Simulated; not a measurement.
## Relaxing random alloy of the hcp Co-W line, x = 0.0156 (64 atoms)

Wanted: the relaxed structure of random alloy of the hcp Co-W line, x = 0.0156 (64 atoms) and its electronic structure.

Method: Kohn-Sham DFT, PBE, PAW (set soft_2), plane waves.

## (1) Set-up

The cell holds 64 atoms: 63 Co and 1 W. Cell: a = 9.979 Å, b = 9.979 Å, c = 8.088 Å, α = 90.0°, β = 90.0°, γ = 120.0°. It derives from Co (hcp Co-W) and W, repeated 4×4×2. Hcp Co-W: 64 atoms, 1 of 64 Co sites given to W at random, cell and internal coordinates interpolated linearly between the end members (Vegard's rule); not relaxed, displaced by a Gaussian of 0.02 Å. Lattice constants are starting values near those of PBE.

Before any run, some limits are plain. The host structure and its lattice constant were typed by rule, without a check against the phase diagram. The levels lack spin–orbit coupling, which is large for the heavy elements here.

## (2) Single point at the start

The forces at the start show how far the geometry lies from a minimum of this functional.

input.yaml

```yaml
crystal:
  lattice:
    - [9.97856, 0.0, 0.0]
    - [-4.98928, 8.64169, 0.0]
    - [0.0, 0.0, 8.08784]
  atoms:
    - { symbol: Co, position: [0.00255, 0.99858, 0.99869], spin: 1.7 }
    - { symbol: Co, position: [0.08218, 0.16867, 0.24431], spin: 1.7 }
    - { symbol: Co, position: [0.00262, 0.99824, 0.50079], spin: 1.7 }
    - { symbol: Co, position: [0.08453, 0.17005, 0.74491], spin: 1.7 }
    - { symbol: Co, position: [0.99891, 0.24911, 0.0028], spin: 1.7 }
    - { symbol: Co, position: [0.08093, 0.41627, 0.24783], spin: 1.7 }
    - { symbol: Co, position: [0.00076, 0.25135, 0.49728], spin: 1.7 }
    - { symbol: Co, position: [0.08667, 0.41875, 0.75124], spin: 1.7 }
    - { symbol: Co, position: [0.00101, 0.49842, 0.9997], spin: 1.7 }
    - { symbol: Co, position: [0.08115, 0.66605, 0.25131], spin: 1.7 }
    - { symbol: Co, position: [0.99815, 0.49908, 0.4983], spin: 1.7 }
    - { symbol: Co, position: [0.08086, 0.66511, 0.74997], spin: 1.7 }
    - { symbol: Co, position: [0.99803, 0.75054, 0.0041], spin: 1.7 }
    - { symbol: Co, position: [0.0846, 0.91622, 0.24781], spin: 1.7 }
    - { symbol: Co, position: [0.00046, 0.75392, 0.50013], spin: 1.7 }
    - { symbol: Co, position: [0.08228, 0.91711, 0.75519], spin: 1.7 }
    - { symbol: Co, position: [0.25096, 0.00143, 0.00074], spin: 1.7 }
    - { symbol: Co, position: [0.33131, 0.16402, 0.24914], spin: 1.7 }
    - { symbol: Co, position: [0.25026, 0.00136, 0.50207], spin: 1.7 }
    - { symbol: Co, position: [0.33553, 0.16733, 0.75219], spin: 1.7 }
    - { symbol: Co, position: [0.24994, 0.2529, 0.00127], spin: 1.7 }
    - { symbol: Co, position: [0.3333, 0.4178, 0.24981], spin: 1.7 }
    - { symbol: W, position: [0.25403, 0.25352, 0.5054] }
    - { symbol: Co, position: [0.32886, 0.41332, 0.74875], spin: 1.7 }
    - { symbol: Co, position: [0.25133, 0.50203, 0.00078], spin: 1.7 }
    - { symbol: Co, position: [0.32893, 0.66596, 0.25205], spin: 1.7 }
    - { symbol: Co, position: [0.25134, 0.50176, 0.49945], spin: 1.7 }
    - { symbol: Co, position: [0.33315, 0.6671, 0.75101], spin: 1.7 }
    - { symbol: Co, position: [0.25054, 0.75028, 0.99834], spin: 1.7 }
    - { symbol: Co, position: [0.33423, 0.91695, 0.25279], spin: 1.7 }
    - { symbol: Co, position: [0.25262, 0.75043, 0.49907], spin: 1.7 }
    - { symbol: Co, position: [0.33254, 0.91765, 0.75019], spin: 1.7 }
    - { symbol: Co, position: [0.49936, 0.0001, 0.99847], spin: 1.7 }
    - { symbol: Co, position: [0.58421, 0.16563, 0.25303], spin: 1.7 }
    - { symbol: Co, position: [0.5015, 0.00137, 0.49729], spin: 1.7 }
    - { symbol: Co, position: [0.58453, 0.16838, 0.74764], spin: 1.7 }
    - { symbol: Co, position: [0.4995, 0.25008, 0.9966], spin: 1.7 }
    - { symbol: Co, position: [0.58494, 0.41862, 0.24787], spin: 1.7 }
    - { symbol: Co, position: [0.49918, 0.24696, 0.4999], spin: 1.7 }
    - { symbol: Co, position: [0.58139, 0.41926, 0.75101], spin: 1.7 }
    - { symbol: Co, position: [0.49905, 0.49821, 0.00315], spin: 1.7 }
    - { symbol: Co, position: [0.58513, 0.66237, 0.25306], spin: 1.7 }
    - { symbol: Co, position: [0.50365, 0.50078, 0.49703], spin: 1.7 }
    - { symbol: Co, position: [0.58485, 0.66625, 0.74851], spin: 1.7 }
    - { symbol: Co, position: [0.49817, 0.75127, 0.00196], spin: 1.7 }
    - { symbol: Co, position: [0.58269, 0.91787, 0.24717], spin: 1.7 }
    - { symbol: Co, position: [0.50166, 0.75011, 0.49954], spin: 1.7 }
    - { symbol: Co, position: [0.58413, 0.91868, 0.75186], spin: 1.7 }
    - { symbol: Co, position: [0.75122, 0.00032, 0.00019], spin: 1.7 }
    - { symbol: Co, position: [0.83484, 0.1672, 0.25169], spin: 1.7 }
    - { symbol: Co, position: [0.74656, 0.99436, 0.50257], spin: 1.7 }
    - { symbol: Co, position: [0.83823, 0.16769, 0.74975], spin: 1.7 }
    - { symbol: Co, position: [0.74959, 0.24972, 4.0e-05], spin: 1.7 }
    - { symbol: Co, position: [0.83049, 0.41547, 0.24753], spin: 1.7 }
    - { symbol: Co, position: [0.75016, 0.24931, 0.50122], spin: 1.7 }
    - { symbol: Co, position: [0.83412, 0.41895, 0.75053], spin: 1.7 }
    - { symbol: Co, position: [0.7522, 0.49561, 0.9984], spin: 1.7 }
    - { symbol: Co, position: [0.83807, 0.67252, 0.24939], spin: 1.7 }
    - { symbol: Co, position: [0.74983, 0.49948, 0.50329], spin: 1.7 }
    - { symbol: Co, position: [0.83354, 0.66824, 0.74921], spin: 1.7 }
    - { symbol: Co, position: [0.74781, 0.75073, 0.00124], spin: 1.7 }
    - { symbol: Co, position: [0.8358, 0.91641, 0.24847], spin: 1.7 }
    - { symbol: Co, position: [0.75141, 0.75056, 0.50069], spin: 1.7 }
    - { symbol: Co, position: [0.83453, 0.91935, 0.75091], spin: 1.7 }
magnetization:
  spin_polarized: true
kpoints:
  mp_grid: { grid: [2, 2, 2] }
hamiltonian:
  xc: pbe
scf:
  occupations: { method: fermi_dirac, width: 0.1 }
  lower_state_search: "off"
output:
  forces: true
```

The run is started by

```
$ dft run input.yaml --threads 5 --pin off --max-ram 76800MiB --backend cuda --events-out ev --progress --plain --runs-dir out
```

Numbers of over 12 decimals in the logs are rounded to 6 here.

Output:

```text
Engine: dft, x86_64-unknown-linux-gnu
Pseudopotentials: kind: paw
Pseudopotential: Co, paw, valence charge 17, recommended cutoff 420 eV (normal), Co.paw
Pseudopotential: W, paw, valence charge 14, recommended cutoff 420 eV (normal), W.paw
[... 5 lines on functional and potentials left out ...]
device memory: the entry about to start is reckoned to put 18.8 GiB on a device that reports 74.5 GiB free
GPU FFT provider: cuFFT
GPU libraries: cuBLAS 13.8.2, cuFFT 12.4.0, cuSOLVER 12.3.4
Crystal: 64 atoms, lattice volume = 697.428 Å³
Basis set: ecut = 420 eV, 13635 PW (Γ), exchange–correlation on 144×144×120 points (8 copies of the dense FFT grid, shifted against one another)
Bands: 716, of which v1, the nominal top of the filled ones, is band 543 counted from 1 (542 counted from 0)
Symmetry: 1 space group operations
Space group: P1 (ITA 1), of the structure as read, at distance tolerance 8.9e-5 Å
Magnetic group: BNS 1.1 (UNI 1), of the structure as read, at distance tolerance 8.9e-5 Å
k-points: 8
[... 5 lines on functional and potentials left out ...]
Initial density: superposition of atomic densities (chi_scale 0.1, normalization cell, long waves kept (reshape's long-wave potential 0.13 eV rms))
Starting moments: Σ|m| = 107.1 μB on 63 of 64 sites
Initial wavefunctions: pseudopotential atomic-orbital guess
GPU buffer pool allocated for 311040 grid points (all kernels)
GPU transforms: local potential and band sums: pruned to the plane-wave sphere, on 72×72×60
Functional: x = pbe(κ = 0.804, μ = 0.219515), c = pbe(β = 0.066725)
SCF iter   1: F=—  HF=-333336.655894 eV  |F-HF|=—  |Δ(HF+E_count)|=         —  Δρ=6.69e-2 (↑3.46e-2 ↓6.69e-2)  dr2=1.71e2  dr2_m=5.55e0  M=95.355 μB ∫|m|=98.053 μB  β_m=0.30  ethr=3.10e-3  ⟨swp⟩=4.0  Hψ=33860  notcnv=0  defer=621
preconditioner: auto → Kerker (q_TF=auto, 2.937 Å⁻¹)  [metal: Δε(μ)=0.003 eV  Ē_g=8.572 eV  σ=0.100 eV  W_gap=0.01  n_scr=282 (ndim 8)  ℏωp=33.8 eV  f_vac=0.000  D(μ)=66.51/eV (n_scr^D=898)]
spin=Collinear: Kerker preconditioning applied to the charge; magnetization (m = ρ↑ − ρ↓) channel mixes plain (no charge-response kernel on spin).
SCF iter   2: F=—  HF=-333336.837178 eV  |F-HF|=—  |Δ(HF+E_count)|=   1.81e-1  Δρ=1.04e-1 (↑3.66e-2 ↓1.04e-1)  dr2=1.15e2  dr2_m=1.06e1  M=94.578 μB ∫|m|=98.948 μB  β_m=0.30  ethr=3.10e-3  ⟨swp⟩=2.0  Hψ=17125  notcnv=0  defer=1546
SCF iter   3: F=—  HF=-333333.786819 eV  |F-HF|=—  |Δ(HF+E_count)|=    3.05e0  Δρ=5.01e-2 (↑2.46e-2 ↓5.01e-2)  dr2=7.74e1  dr2_m=3.09e0  M=95.457 μB ∫|m|=101.014 μB  β_m=0.30  ethr=3.10e-3  ⟨swp⟩=2.1  Hψ=15156  notcnv=0  defer=1546
SCF iter   4: F=—  HF=-333331.610515 eV  |F-HF|=—  |Δ(HF+E_count)|=    2.18e0  Δρ=2.86e-2 (↑2.14e-2 ↓2.86e-2)  dr2=7.04e0  dr2_m=2.59e0  M=96.441 μB ∫|m|=103.103 μB  β_m=0.30  ethr=3.10e-3  ⟨swp⟩=2.9  Hψ=20055  notcnv=0  defer=1533
SCF iter   5: F=—  HF=-333331.840047 eV  |F-HF|=—  |Δ(HF+E_count)|=   2.30e-1  Δρ=1.64e-2 (↑1.64e-2 ↓1.58e-2)  dr2=6.38e-1  dr2_m=1.58e0  M=96.661 μB ∫|m|=104.202 μB  β_m=0.30  ethr=6.49e-4  ⟨swp⟩=2.3  Hψ=11724  notcnv=0  defer=1499
SCF iter   6: F=—  HF=-333332.265779 eV  |F-HF|=—  |Δ(HF+E_count)|=   4.26e-1  Δρ=1.49e-2 (↑1.28e-2 ↓1.49e-2)  dr2=1.31e0  dr2_m=1.05e0  M=96.550 μB ∫|m|=104.842 μB  β_m=0.30  ethr=5.88e-5  ⟨swp⟩=2.4  Hψ=18966  notcnv=0  defer=1499
SCF iter   7: F=—  HF=-333332.389776 eV  |F-HF|=—  |Δ(HF+E_count)|=   1.24e-1  Δρ=1.32e-2 (↑1.10e-2 ↓1.32e-2)  dr2=7.71e-1  dr2_m=7.93e-1  M=96.704 μB ∫|m|=105.543 μB  β_m=0.30  ethr=5.88e-5  ⟨swp⟩=2.0  Hψ=19471  notcnv=0  defer=1499
SCF iter   8: F=—  HF=-333332.438019 eV  |F-HF|=—  |Δ(HF+E_count)|=   4.82e-2  Δρ=9.36e-3 (↑9.27e-3 ↓9.36e-3)  dr2=1.37e-1  dr2_m=5.25e-1  M=96.882 μB ∫|m|=106.163 μB  β_m=0.30  ethr=5.88e-5  ⟨swp⟩=2.0  Hψ=14526  notcnv=0  defer=1499
SCF iter   9: F=—  HF=-333332.507740 eV  |F-HF|=—  |Δ(HF+E_count)|=   6.97e-2  Δρ=7.47e-3 (↑7.47e-3 ↓7.25e-3)  dr2=6.66e-2  dr2_m=3.32e-1  M=96.973 μB ∫|m|=106.619 μB  β_m=0.30  ethr=1.26e-5  ⟨swp⟩=1.4  Hψ=10854  notcnv=0  defer=1499
Mixer restart at iter 9: flushing history
spin-set hold released at iteration 9 (site moments contracting): the magnetisation degrees of freedom join the quasi-Newton model from the next iteration; the mixer history was flushed
[...]
SCF iter  21: F=—  HF=-333332.625236 eV  |F-HF|=—  |Δ(HF+E_count)|=   1.09e-6  Δρ=4.97e-5 (↑1.20e-5 ↓4.97e-5)  dr2=2.86e-5  dr2_m=2.76e-6  M=97.513 μB ∫|m|=108.691 μB  β_m=0.46  ethr=5.11e-9  ⟨swp⟩=1.0  Hψ=9957  notcnv=0  defer=1499
SCF iter  22: F=—  HF=-333332.625237 eV  |F-HF|=—  |Δ(HF+E_count)|=   5.82e-7  Δρ=5.33e-5 (↑1.67e-5 ↓5.33e-5)  dr2=3.23e-5  dr2_m=2.45e-6  M=97.513 μB ∫|m|=108.691 μB  β_m=0.32  ethr=2.64e-9  ⟨swp⟩=1.0  Hψ=9957  notcnv=0  defer=1499
SCF iter  23: F=—  HF=-333332.625236 eV  |F-HF|=—  |Δ(HF+E_count)|=   9.51e-7  Δρ=2.05e-5 (↑8.39e-6 ↓2.05e-5)  dr2=4.36e-6  dr2_m=4.80e-7  M=97.513 μB ∫|m|=108.691 μB  β_m=0.28  ethr=2.64e-9  ⟨swp⟩=1.0  Hψ=9957  notcnv=0  defer=1499
SCF iter  24: F=—  HF=-333332.625236 eV  |F-HF|=—  |Δ(HF+E_count)|=   5.22e-8  Δρ=1.45e-5 (↑4.55e-6 ↓1.45e-5)  dr2=2.10e-6  dr2_m=2.86e-7  M=97.513 μB ∫|m|=108.692 μB  β_m=0.27  ethr=4.02e-10  ⟨swp⟩=1.1  Hψ=10147  notcnv=0  defer=1499
SCF iter  25: F=—  HF=-333332.625236 eV  |F-HF|=—  |Δ(HF+E_count)|=   9.13e-8  Δρ=8.79e-6 (↑3.49e-6 ↓8.79e-6)  dr2=7.52e-7  dr2_m=1.19e-7  M=97.513 μB ∫|m|=108.692 μB  β_m=0.26  ethr=1.94e-10  ⟨swp⟩=1.0  Hψ=9957  notcnv=0  defer=1499
SCF iter  26: F=—  HF=-333332.625236 eV  |F-HF|=—  |Δ(HF+E_count)|=    0.00e0  Δρ=9.93e-6 (↑3.76e-6 ↓9.93e-6)  dr2=9.99e-7  dr2_m=1.16e-7  M=97.513 μB ∫|m|=108.692 μB  β_m=0.21  ethr=6.93e-11  ⟨swp⟩=1.8  Hψ=11453  notcnv=0  defer=1499
SCF iter  27: F=—  HF=-333332.625236 eV  |F-HF|=—  |Δ(HF+E_count)|=   5.39e-8  Δρ=2.62e-6 (↑2.62e-6 ↓2.61e-6)  dr2=1.13e-7  dr2_m=1.83e-8  M=97.513 μB ∫|m|=108.693 μB  β_m=0.52  ethr=6.93e-11  ⟨swp⟩=1.0  Hψ=9957  notcnv=0  defer=1499
SCF iter  28: F=—  HF=-333332.625236 eV  |F-HF|=—  |Δ(HF+E_count)|=   5.54e-8  Δρ=1.01e-5 (↑3.35e-6 ↓1.01e-5)  dr2=1.12e-6  dr2_m=8.66e-8  M=97.513 μB ∫|m|=108.693 μB  β_m=0.35  ethr=9.22e-12  ⟨swp⟩=3.0  Hψ=28778  notcnv=0  recentre
SCF iter  29: F=—  HF=-333332.625236 eV  |F-HF|=—  |Δ(HF+E_count)|=   1.32e-7  Δρ=5.78e-6 (↑1.63e-6 ↓5.78e-6)  dr2=3.82e-7  dr2_m=3.37e-8  M=97.513 μB ∫|m|=108.693 μB  β_m=0.24  ethr=1.04e-11  ⟨swp⟩=2.0  Hψ=14274  notcnv=0  defer=1499
SCF iter  30: F=-333332.625236 eV  HF=-333332.625236 eV  |F-HF|=7.33e-8  |Δ(HF+E_count)|=   9.49e-9  Δρ=2.61e-6 (↑1.01e-6 ↓2.61e-6)  dr2=7.90e-8  dr2_m=7.07e-9  M=97.514 μB ∫|m|=108.693 μB  ethr=9.22e-12  ⟨swp⟩=1.9  Hψ=25481  notcnv=0
SCF 1 converged in 30 iterations: F = -333332.625236 eV  dr2 = 7.90e-8
  greatest PAW one-centre occupation: 1.001 electrons in one spin orbital (limit 2), on the Co atom at site 56 (counted from 0), in its partial waves of l = 1
SCF converged after 30 iterations
Magnetization: 97.5135 μB (591.2568 up, 493.7432 down)
Absolute magnetization: 108.7281 μB (∫|ρ↑−ρ↓|, with the PAW one-centre terms)
Spin contamination: 1.8565 ħ² per cell (⟨S²⟩ above its minimum at these occupations)
Per-site moments (μB) at R_I (Å): [(1.675121, 0.995068), (1.476468, 0.994888), (1.468960, 1.001246), (1.340996, 1.001800), (1.679925, 0.994888), [...]
Free energy (F): -333332.625236 eV
Harris-Foulkes:  -333332.625236 eV  (|F-HF|=7.33e-8)
Internal energy: -333330.663481 eV  (E = F + TS)
E sigma→0 (E₀):  -333331.644358 eV
Entropy (-TS):   -1.961755 eV (-30.652 meV/atom)
Fermi energy:    18.853389 eV
--- Per-component energies (eV) ---
  E_band       = -15342.822619
  E_kinetic    = 29043.426752
  E_local      = -179450.535809  (includes V_loc(G=0)·N_el)
  E_nonlocal   = 28610.446282
  E_hartree    = 75265.528251
  E_xc         = -10288.186500
  E_vxc        = -13170.902715  (∫ρ·V_xc dr)
  E_paw        = -104018.576758  (= ΣΔE_a)
  E_vpaw       = -30906.311318  (= ΣTr[D̂ρ^β])
  E_aug_tail   = 0.005263  (compensation charges beyond the density's cutoff)
  E_ewald      = -172492.770962
  E_smearing   = -1.961755  (= −TS)
  E_closure    = 0.000000  (closes the sum)
  Σ components = -333332.625236   (vs F -333332.625236, Δ=0.00e0)
--- Forces (eV/Å), atoms counted from 1 ---
  atom   1  Co    -0.30201318     0.20669954     0.06876605
  atom   2  Co     0.05424563    -0.33905124     0.13880995
  atom   3  Co    -0.54784686    -0.16662409    -0.09884858
  atom   4  Co    -0.33400816    -0.55260197     0.83271758
  atom   5  Co     0.03313697     0.09129519    -0.27797811
  atom   6  Co     0.20313866     0.08129918     0.19723585
  atom   7  Co    -0.49190373    -0.07684584     0.10667263
  atom   8  Co    -0.21093746    -0.10918296    -0.18831221
  atom   9  Co    -0.10911645     0.18006737     0.00241628
  atom  10  Co     0.15623295     0.02875819    -0.05147877
  atom  11  Co     0.13210897     0.11590780     0.10016117
  atom  12  Co     0.10772385     0.21391861    -0.01812599
  atom  13  Co     0.23444370    -0.20407653    -0.33488021
  atom  14  Co    -0.00570356     0.28938736     0.22889906
[...]
atom  63  Co    -0.01468292     0.03297484    -0.01098667
  atom  64  Co     0.05458813    -0.18225175    -0.04123079
  max |Σ_I F_I| component: 1.16e-5 eV/Å
```

Run time: 16 s. Hardware: 1 × NVIDIA H100 80GB HBM3 with 5 threads of AMD EPYC 7R13 (Zen 3), shared host; peak memory 1.6 GiB; 43 s of CPU time.

The column dr2 measures how far the density is from self-consistency, as an energy; F and HF (Harris–Foulkes) agree once it is small.

That memory is the host's; the program planned up to 18.8 GiB on the GPU.

The run gave:

```yaml
free_energy: -333332.6252 eV
free_energy_per_atom: -5208.3223 eV/atom
scf_cycles: 30
r_m_s_force_component: 0.2442 eV/Å
longest_force: 1.258 eV/Å
fermi_energy: 18.85 eV
total_moment: 97.51 μB
absolute_moment: 108.7 μB
```

The r.m.s. force component of 0.24 eV/Å sets the starting point.

Length of the force by element:

```csv
element,coordination,atoms,mean length of the force (eV/Å),spread,least,most
Co,all,63,0.350,0.215,0.0377,1.26
W,all,1,0.895,0,0.895,0.895
```

(Continued in part 2 of 4.)

[Logs are printed without paths, hosts, clocks, repeated set-up lines and the standing remarks that a program may print on its own settings, such as how far it seeks lower states.]

[Hosts, paths, dates, database ids (printed as entryN), source tags and the programs' standing remarks are cut or masked in the printed files.]
